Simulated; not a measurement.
# How settings change the result for liquid (Cs,Li)F at 1000 K (112 atoms), part 2 of 2

One fixed geometry of liquid (Cs,Li)F at 1000 K (112 atoms) is solved on a ladder of settings. A setting counts as converged where the r.m.s. difference of forces stays under 1 % of the r.m.s. force.

Kohn-Sham DFT, PBE, PAW (set soft_2), plane waves.

The cell: 22 Cs, 34 Li and 56 F. The starting topology of bonds comes from the classical model. The ion parameters were fitted for water, not for melts. The Brillouin zone is sampled at Γ only, in a cell whose shortest periodic width is 13 Å. The levels lack spin–orbit coupling.

So far. Step 6 (Functional PBEsol): Forces differ from the reference by 49 meV/Å r.m.s., 11 % of their size; the pressure by -1.2 GPa and the gap by -0.011 eV. Step 7 (A changed input): The fault in the input: levels asked of a truncated density matrix (support_functions.accuracy = "low" and support_functions.density_matrix.truncated = {}). The fix is to ask for no levels or populations, or keep the full density matrix.

**9. The reference in detail (continued)**

Valence density in the bc plane at fractional x = 0.251, with atoms of Cs and Li and F within 0.2 Å of it. It is the smooth field of the valence electrons, not physical close to the nuclei.

Ten steps, logarithmic in the rise over the least value, from '0' (0 e/Å³) to '9' (11 e/Å³), each cell a mean:
```
00000000001125410000000012221000000000
00001110000026520000000136764100000000
00123433100001111100000248996212100000
01245554310000111112200135663235410000
01245555321100011148840001111012211000
00134444210000000036620000000000011100
00012221100000111000000000000000000000
00000000000023343210000001221100000000
00000111100235445431000124444310000000
00001122101245324531001245444431000000
00000111100134555421001245434431000000
11221100000012333210000134444320000000
34444310000000000000000011222100000001
45445431000000000000000000000000000012
45445431000000001110000000000000001112
34444321211000124653100000000000000111
11222236753100147996310000000000000000
00000258985210136875224310000000011000
00000146763113322221158730111000011000
00002422221114410000024310110000000000
00027861123321000011100000000000000000
00014541268863100011100000000000000000
01111001369973100001000000000000000000
01111000135542100000000000000000000000
```
Columns run along b (13.3 Å), rows up along c (13.3 Å). Atoms in or near the plane, at fractional coordinates: Cs at (0.71, 0.57), Cs at (0.39, 0.60), Li at (0.59, 0.22), Li at (0.52, 0.79), Li at (0.14, 0.13), F at (0.69, 0.89), F at (0.46, 0.30), F at (0.28, 0.07), F at (0.22, 0.26).

Mean Löwdin charges: Cs +0.94, F -0.76, Li +0.79 e (they miss 0.67 % of the electrons, so they add up to more than the cell's charge).

**10. Structure statistics**

These statistics describe the geometry on which the runs were made.

Density 2.95 g/cm³, 21.23 Å³ an atom.

g(r), total and by pair (bins of 0.2 Å):

```tsv
r (Å)	total	F-F	F-Li	F-Cs	Li-Li	Li-Cs	Cs-Cs
1.80	0.13	0.00	0.42	0.00	0.00	0.00	0.00
2.00	2.11	0.00	6.95	0.00	0.00	0.00	0.00
2.20	1.61	0.00	5.30	0.00	0.00	0.00	0.00
2.40	0.37	0.00	1.23	0.00	0.00	0.00	0.00
2.60	0.42	0.00	0.44	1.10	0.70	0.00	0.00
2.80	1.17	0.77	0.44	3.50	1.47	0.16	0.00
3.00	1.21	0.85	0.27	3.22	2.33	0.56	0.00
3.20	1.36	2.27	0.19	1.74	3.05	0.86	0.36
3.40	0.97	1.92	0.34	0.66	1.25	1.18	0.00
3.60	0.98	1.25	0.38	0.94	1.54	1.27	1.79
3.80	1.03	1.63	0.47	0.59	1.13	1.76	1.37
4.00	1.06	1.18	0.68	0.38	1.43	2.37	1.97
4.20	0.99	0.89	1.04	0.57	0.65	1.65	2.20
4.40	0.90	1.13	1.18	0.31	0.51	0.78	1.41
4.60	0.94	0.69	1.31	0.72	0.31	1.19	1.32
4.80	0.97	0.61	1.27	0.80	0.64	1.38	1.37
5.00	1.09	0.79	1.44	1.36	0.46	1.12	0.31
5.20	0.92	0.65	1.22	1.14	0.73	0.61	0.58
5.40	0.93	0.83	1.12	1.07	1.07	0.26	1.21
5.60	1.01	1.16	0.90	1.50	0.58	0.56	0.75
5.80	0.98	0.90	0.92	1.17	1.02	1.01	0.82
6.00	1.00	0.97	0.82	1.24	1.00	1.21	0.65
6.20	1.08	1.28	0.93	1.20	1.19	0.81	0.92
6.40	0.95	0.90	0.89	0.87	1.60	0.83	0.85
6.60	1.00	1.14	0.74	1.08	1.02	1.22	1.07
```

Bonds by pair of elements; cutoffs follow the first minimum of g(r), held within bounds set by covalent radii, and pairs that aren't listed don't count as bonded:

```tsv
pair A-B	cutoff (Å)	bonds	mean length (Å)	spread (Å)	shortest (Å)	B about A	A about B
F-Li	2.46	122	2.11	0.135	1.86	2.18	3.59
F-Cs	3.52	116	2.98	0.217	2.52	2.07	5.27
```

The cutoffs for F-Li and F-Cs fall short of the minimum of g(r), so counts run low and odd coordinations can be artefacts.

How many atoms have how many bonded neighbours:

```tsv
element	mean	3	4	5	6
Cs	5.27	0	2	12	8
F	4.25	8	26	22	0
Li	3.59	14	20	0	0
```

Bond angles (no mean is given where the spread exceeds 20°):

```tsv
angle	count	mean (°)	spread (°)
F-Cs-F	252	-	-
Cs-F-Li	211	-	-
F-Li-F	162	110	19.4
Li-F-Li	96	-	-
Cs-F-Cs	93	-	-
```

Bond length by coordination (bonds to H left out):

```tsv
element	coordination	atoms	mean bond length (Å)
Cs	4	2	2.94
Cs	5	12	2.96
Cs	6	8	3.01
F	3	8	2.44
F	4	26	2.46
F	5	22	2.62
Li	3	14	2.10
Li	4	20	2.12
```

First main peaks of g(r), for some of the pairs, lie near 3.3 Å (F-F), 2.0 Å (F-Li), 2.9 Å (F-Cs), 3.1 Å (Li-Li) and 4.0 Å (Li-Cs).

Local excerpt of 8 atoms (numbers count through the whole input) about F72, which bears the longest force; x, y, z are measured from there.

```tsv
atom	x	y	z	distance (Å)	bonds	Löwdin charge (e)	Fx	Fy	Fz (eV/Å)
F72	0.00	0.00	0.00	0.00	5	-0.77	0.44	1.42	0.34
Li37	1.80	0.52	-0.43	1.92	4	0.75	0.80	-0.11	0.10
Li27	0.06	1.49	1.89	2.40	4	0.79	-0.95	-0.11	0.22
Cs17	0.92	-2.32	-0.37	2.52	5	0.94	0.25	-0.95	-0.20
Cs4	-2.92	0.10	-0.42	2.95	6	0.93	0.43	0.17	-1.33
F102	-2.09	1.67	1.69	3.16	4	-0.77	0.61	0.95	-0.46
Cs20	0.06	1.49	-2.87	3.24	5	0.93	-0.42	-0.90	-0.08
F75	3.14	-0.79	0.32	3.25	4	-0.77	0.33	-0.02	-0.14
```

The column of bonds counts only the pairs F-Li within 2.46 Å, F-Cs within 3.52 Å; other neighbours, such as metal atoms beside each other in a compound, aren't counted, and periodic images can show an atom twice.

**11. Outcome**

```yaml
free_energy_per_atom: -1581.4409 eV/atom
pressure: -2.147 GPa
r_m_s_force_component: 0.44 eV/Å
spacing_of_highest_filled_and_lowest_empty_level: 4.54 eV
wall_time_of_the_5_dft_runs: 16 min
```

**Reading.** Tightening the reference moves its forces by 0.0011 % with the preset high at the same cutoff, within the tolerance. No finished run tests a higher cutoff or a denser k-mesh on its own, so convergence there is open. Of the other numerical variants, support functions medium (0.11 %) and support functions low (0.12 %) stay within 1 % of the reference. The change to functional PBEsol moves the forces by 49 meV/Å r.m.s. (11 %). At 112 atoms the fastest of the runs at a preset level, support functions low, takes roughly 6.8 times the time of plane waves (whose run also made extra analyses, so the like-for-like ratio is larger), in 15 SCF cycles against 9. Differences between support functions and plane waves include what basis error the plane-wave run still has.

The highest filled and lowest empty levels differ by 4.54 eV (at Γ alone); a semilocal functional tends to put such gaps too low. In a disordered cell it changes from sample to sample and from frame to frame.

Caveats: The force components of 0.44 eV/Å r.m.s. reflect the temperature of the frame as well as the gap between the generating potential and DFT. The pressure of -2.1 GPa is that of one thermal frame, in which the classical model's bond lengths enter as well as the volume, without the kinetic term.

Wall times in the study that this comes from, which may hold more runs than are used here (SCF and DOS, Cs11Li17F28, 112 atoms, k-mesh 1×1×1), all on 4 threads of Arm Neoverse V1, shared host:

| level | cutoff | runs | wall time |
| --- | --- | --- | --- |
| PBE | 420 eV | 2 | 52 to 57 s each |
| PBE, low-accuracy support functions | 420 eV | 1 | 5.9 min |
| PBE, medium-accuracy support functions | 631 eV | 1 | 7.1 min |
| PBEsol | 420 eV | 1 | 51 s |

[Logs are printed without paths, hosts, clocks, repeated set-up lines and the standing remarks that a program may print on its own settings, such as how far it seeks lower states.]

[Hosts, paths, dates, database ids (printed as entryN), source tags and the programs' standing remarks are cut or masked in the printed files.]
